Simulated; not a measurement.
# Simulated STM of Ir(110)-(3x1)-C, longbridge site, part 3 of 3

Wanted: filled- and empty-state images of Ir(110)-(3x1)-C, longbridge site.

Plane-wave DFT, r2SCAN, built-in PAW (the session's first sound run).

So far. Step 2 (Relaxation): The work function of the upper face is 5.22 eV.

## 3. Band densities for the images (continued)

Level of this step: plane-wave DFT, r2SCAN, built-in PAW; Tersoff-Hamann images.

Band density in the cb plane at fractional x = 0.500, with atoms of Ir and C within 0.2 Å of it.

Ten steps, logarithmic in the rise over the least value, from '0' (0.00 Å⁻³) to '9' (0.37 Å⁻³), each cell a mean:
```
00111222245542123444345664210000000000000000
00011123577875235776544343110000000000000000
00011124788996348888753221100000000000000000
00011125799997348988863111000000000000000000
00011124788886336788853111000000000000000000
00011223567764224677542211000000000000000000
00112222244442123454322221100000000000000000
00112222234432113443322221100000000000000000
00111223467764235666543221000000000000000000
00011124688886347878863211000000000000000000
00011135899997459989974210000000000000000000
00011125798897358989964211000000000000000000
00011223578775236777753211000000000000000000
00112222345543123454432221100000000000000000
00112222234432112343222221100000000000000000
00112222356653223566432221100000000000000000
00011224688875235788742111000000000000000000
00011125799897347888863111000000000000000000
00011125798997348988863111000000000000000000
00011124678886347887643332100000000000000000
00011222356653224665444554210000000000000000
00112221234432112332356664210000000000000000
```
Columns run along c (16.0 Å, from fractional 0.26 to 0.94 of the cell), rows up along b (8.1 Å). Atoms in or near the plane, at fractional coordinates: Ir at (0.42, 0.17), Ir at (0.42, 0.50), Ir at (0.42, 0.83), Ir at (0.54, 0.17), Ir at (0.54, 0.50), Ir at (0.54, 0.83), C at (0.61, 0.00).

Band density in the cb plane at fractional x = 0.500, with atoms of Ir and C within 0.2 Å of it.

Ten steps, logarithmic in the rise over the least value, from '0' (0.00 Å⁻³) to '9' (0.62 Å⁻³), each cell a mean:
```
00112222345543224554345664210000000000000000
00112234578875346887544443100000000000000000
00011235799997358988754221100000000000000000
00011235899997358999864211000000000000000000
00011235799986347889864211000000000000000000
00112223578874225677653221000000000000000000
00112222345543123454432221100000000000000000
00112222245543123444332221100000000000000000
00112223567765235777643221100000000000000000
00011235799997447989864221000000000000000000
00011235899998458999974211000000000000000000
00011235899997458989964211000000000000000000
00111234688886346888753221100000000000000000
00112222356653224555433221100000000000000000
00112222234432123444322221100000000000000000
00112223456653224566543221100000000000000000
00011234688885336788853211000000000000000000
00011235899997348889964211000000000000000000
00011235799997458998864211000000000000000000
00111234689986347888654332100000000000000000
00112223467764235665445553210000000000000000
00112222234432123443346764210000000000000000
```
Columns run along c (16.0 Å, from fractional 0.26 to 0.94 of the cell), rows up along b (8.1 Å). Atoms in or near the plane, at fractional coordinates: Ir at (0.42, 0.17), Ir at (0.42, 0.50), Ir at (0.42, 0.83), Ir at (0.54, 0.17), Ir at (0.54, 0.50), Ir at (0.54, 0.83), C at (0.61, 0.00).

By hand: a state at energy E under a flat barrier decays with κ = 0.512 √(barrier in eV) Å⁻¹. For the window at +0.2 V the mean barrier is 5.22 − (+0.10) = 5.12 eV, so κ = 1.16 Å⁻¹ for states at the zone centre; the fit gives 1.26 Å⁻¹. It is larger, as for states with momentum along the surface, which decay faster.

Over the biases and setpoints the corrugation runs from 0.16 to 0.88 Å.

## 4. Varying the input

A run with a changed input: it repeats the earlier run that gave the images with kpoints.mp_grid.grid from [16, 8, 1] to [4, 2, 1]; its output block differs too.

input.yaml reads:

```yaml
crystal:
  lattice:
    - [3.84, 0.0, 0.0]
    - [0.0, 8.1458701193, 0.0]
    - [0.0, 0.0, 23.5309691016]
  atoms:
    - { symbol: Ir, position: [0.0, 0.0, 0.3612260916] }
    - { symbol: Ir, position: [0.0, 0.33333333, 0.3612260916] }
    - { symbol: Ir, position: [0.0, 0.66666667, 0.3612260916] }
    - { symbol: Ir, position: [0.5, 0.16666667, 0.4189221862] }
    - { symbol: Ir, position: [0.5, 0.5, 0.4189221862] }
    - { symbol: Ir, position: [0.5, 0.83333333, 0.4189221862] }
    - { symbol: Ir, position: [0.0, 0.0, 0.4719054524] }
    - { symbol: Ir, position: [0.0, 0.3329664314, 0.4733277217] }
    - { symbol: Ir, position: [0.0, 0.6670335686, 0.4733277217] }
    - { symbol: Ir, position: [0.5, 0.1692617728, 0.5357493581] }
    - { symbol: Ir, position: [0.5, 0.5, 0.5371345729] }
    - { symbol: Ir, position: [0.5, 0.8307382272, 0.5357493581] }
    - { symbol: Ir, position: [0.0, 0.0, 0.5885793858] }
    - { symbol: Ir, position: [0.0, 0.3412807623, 0.5850039237] }
    - { symbol: Ir, position: [0.0, 0.6587192377, 0.5850039237] }
    - { symbol: C, position: [0.5, 0.0, 0.6052524348] }
kpoints:
  mp_grid: { grid: [4, 2, 1] }
hamiltonian:
  xc: r2scan
scf:
  occupations: { method: fermi_dirac, width: 0.05 }
  convergence: { dr2_threshold: 1.0e-09 }
  n_extra_bands: 31
efield:
  axis: 3
  dipole_correction: true
  ramp_position: 0.97
  ramp_width: 0.06
output:
  band_densities: [{ e_range: [-0.7, 0] }, { e_range: [0, 0.7] }]
  write_potential: true
  write_density: true
  volumetric_format: npy
```

Launch:

```console
dft run input.yaml --threads 4 --pin off --max-ram 12288MiB --backend cpu --events-out ev --progress --plain --runs-dir out
```

Numbers of over 12 decimals in the logs are rounded to 6 here.

The log of the run:

```text
[...]
Crystal: 16 atoms, lattice volume = 736.052 Å³
Basis set: ecut = 500 eV, 18643 PW (Γ), exchange–correlation on 120×240×720 points (64 copies of the dense FFT grid, shifted against one another)
Bands: 161, of which v1, the nominal top of the filled ones, is band 130 counted from 1 (129 counted from 0)
Symmetry: 4 space group operations
[...]
k-points: 6 of 8
[...]
SCF iter   1: F=—  HF=-179469.147880 eV  |F-HF|=—  |Δ(HF+E_count)|=         —  Δρ=9.48e-3  dr2=5.49e-1  dr2_τ=6.20e-1  ethr=1.77e-3  p=-0.042 e·Å  D=-1.02e-2 V/Å  ΔV_dip=0.24 eV  dr2_dipole=1.56e-4  V_vac-E_F(+/−)=5.30/5.06 eV  ⟨swp⟩=8.0  Hψ=4189  notcnv=0  defer=40
[...]
SCF iter  16: F=-179469.525437 eV  HF=-179469.525437 eV  |F-HF|=8.44e-10  |Δ(HF+E_count)|=  8.73e-11  Δρ=1.31e-7  dr2=6.43e-10  dr2_τ=2.21e-11  ethr=1.00e-12  p=-0.061 e·Å  D=-1.49e-2 V/Å  ΔV_dip=0.35 eV  dr2_dipole=7.56e-11  V_vac-E_F(+/−)=5.18/4.82 eV  ⟨swp⟩=4.3  Hψ=2323  notcnv=0
SCF 1 converged in 16 iterations: F = -179469.525437 eV  dr2 = 6.43e-10
[...]
SCF converged after 16 iterations
[...]
Free energy (F): -179469.525437 eV
[...]
Internal energy: -179469.340876 eV  (E = F + TS)
E sigma→0 (E₀):  -179469.433156 eV
Entropy (-TS):   -0.184561 eV (-11.535 meV/atom)
Fermi energy:    3.923821 eV
Dipole field:    D = -0.014939 V/Å  (p = -0.060766 e·Å, saw-weighted, corrected)
Work function:   Φ+ = 5.1766 eV   Φ− = 4.8250 eV
[...]
--- Band table (eV; the first three rows and the last of 6) ---
  k-point 0: bands = [... 126 lower, 3.5822, 3.9152, 3.9202, 4.0040, 4.0566, 4.2459, 4.2692, 4.3144, ... 27 higher]
  k-point 1: bands = [... 126 lower, 3.6707, 3.8969, 3.9088, 3.9504, 3.9923, 4.0025, 4.3062, 4.4839, ... 27 higher]
  k-point 2: bands = [... 126 lower, 3.6068, 3.7796, 3.8799, 3.8906, 3.9252, 3.9858, 4.0785, 4.3106, ... 27 higher]
  k-point 5: bands = [... 126 lower, 3.6059, 3.6303, 3.8180, 3.9521, 4.0139, 4.2373, 4.3153, 4.4134, ... 27 higher]
--- Band densities, each state counted as filled ---
  window                                       electrons  max residual (eV)  cut levels
  e_range: [-0.7, 0]                           11.750000             2.2e-6           0
  e_range: [0, 0.7]                            13.250000             9.4e-5           0
```

It took 37 s on 4 threads of AMD EPYC 9R14 (Zen 4), shared host; peak memory 3.6 GiB.

```csv
quantity,this run,earlier run,difference
"work function, upper face (eV)",5.177,5.220,-0.043
"work function, lower face (eV)",4.825,4.849,-0.024
dipole along the normal (e·Å),-0.06077,-0.06418,0.0034
decay constant at -0.7 V (Å⁻¹),1.275,1.313,-0.038
"corrugation at -0.7 V, setpoint from 3 Å (Å)",0.2295,0.4274,-0.20
decay constant at +0.7 V (Å⁻¹),1.214,1.214,8.3e-4
"corrugation at +0.7 V, setpoint from 3 Å (Å)",0.8449,0.8849,-0.040
```

What moves beyond 0.01 in its unit (for the dipole 0.5 % and 5e-5 e·Å, for corrugations under 0.1 Å a tenth of their size): corrugation at -0.7 V, setpoint from 3 Å (-0.198 Å), dipole along the normal (+0.00341 e·Å), work function, upper face (-0.0433 eV), corrugation at +0.7 V, setpoint from 3 Å (-0.04 Å) and decay constant at -0.7 V (-0.0378 Å⁻¹), among others.

The change shows in the results, which are not taken further.

## 5. The same run with other settings

An input spoilt on purpose, to show how the run answers: it repeats the earlier run that gave the images with efield.axis from 3 to 0, and scf.max_iter set to 75; its output block differs too.

input.yaml: that of step 4 with these lines changed.

```diff
@@ -23,3 +23,3 @@
 kpoints:
-  mp_grid: { grid: [4, 2, 1] }
+  mp_grid: { grid: [16, 8, 1] }
 hamiltonian:
@@ -30,4 +30,5 @@
   n_extra_bands: 31
+  max_iter: 75
 efield:
-  axis: 3
+  axis: 0
   dipole_correction: true
```

The log of the run:

```text
Error: invalid value for `efield.axis`: must be in [1, 3]; got 0
```

It took 0.03 s on 4 threads; peak memory 0.042 GiB.

The program refused the input before any cycle.

The program's message: “Error: invalid value for `efield.axis`: must be in [1, 3]; got 0”

The fault put into the input: an axis of 0, outside the range 1 to 3.

## 6. Summary of results

| Item | Value |
| --- | --- |
| work function | 5.22 eV |
| filled states, sample bias -0.2 V, setpoint the mean density at 3 Å | corrugation 0.27 Å, highest 1.3 Å off the nearest upper atom (Ir) |
| filled states, sample bias -0.2 V, setpoint the mean density at 5 Å | corrugation 0.19 Å, highest 1.3 Å off the nearest upper atom (Ir) |
| filled states, sample bias -0.7 V, setpoint the mean density at 3 Å | corrugation 0.43 Å, highest over Ir |
| filled states, sample bias -0.7 V, setpoint the mean density at 5 Å | corrugation 0.22 Å, highest over Ir |
| filled states, sample bias -1.5 V, setpoint the mean density at 3 Å | corrugation 0.37 Å, highest over Ir |
| filled states, sample bias -1.5 V, setpoint the mean density at 5 Å | corrugation 0.16 Å, highest over Ir |
| empty states, sample bias +0.2 V, setpoint the mean density at 3 Å | corrugation 0.44 Å, highest 0.9 Å off the nearest upper atom (Ir) |
| empty states, sample bias +0.2 V, setpoint the mean density at 5 Å | corrugation 0.33 Å, highest 1.3 Å off the nearest upper atom (Ir) |
| empty states, sample bias +0.7 V, setpoint the mean density at 3 Å | corrugation 0.88 Å, highest 1.3 Å off the nearest upper atom (Ir) |
| empty states, sample bias +0.7 V, setpoint the mean density at 5 Å | corrugation 0.79 Å, highest 1.3 Å off the nearest upper atom (Ir) |
| empty states, sample bias +1.5 V, setpoint the mean density at 3 Å | corrugation 0.59 Å, highest over Ir |
| empty states, sample bias +1.5 V, setpoint the mean density at 5 Å | corrugation 0.56 Å, highest 1.3 Å off the nearest upper atom (Ir) |

In words: The bright spots lie over a site between the upper atoms or, by bias and height, over Ir in the filled states and over a point to the side of Ir or, by bias and height, over a site between the upper atoms or, by bias and height, over Ir in the empty states, with corrugations from 0.16 to 0.88 Å. Between 3 and 5 Å the density falls as exp(−2κz) with κ from 1.21 to 1.34 Å⁻¹, so the current drops by a factor of 11 to 15 per ångström. The Tersoff-Hamann model takes an s-wave tip and leaves out forces between tip and sample. The in-plane cell was held at the value typed in, not relaxed. Spin-orbit coupling is left out, which matters for the bands of elements this heavy.

[Logs are printed without paths, hosts, clocks, repeated set-up lines and the standing remarks that a program may print on its own settings, such as how far it seeks lower states.]

[Hosts, paths, dates, database ids (printed as entryN), source tags and the programs' standing remarks are cut or masked in the printed files.]
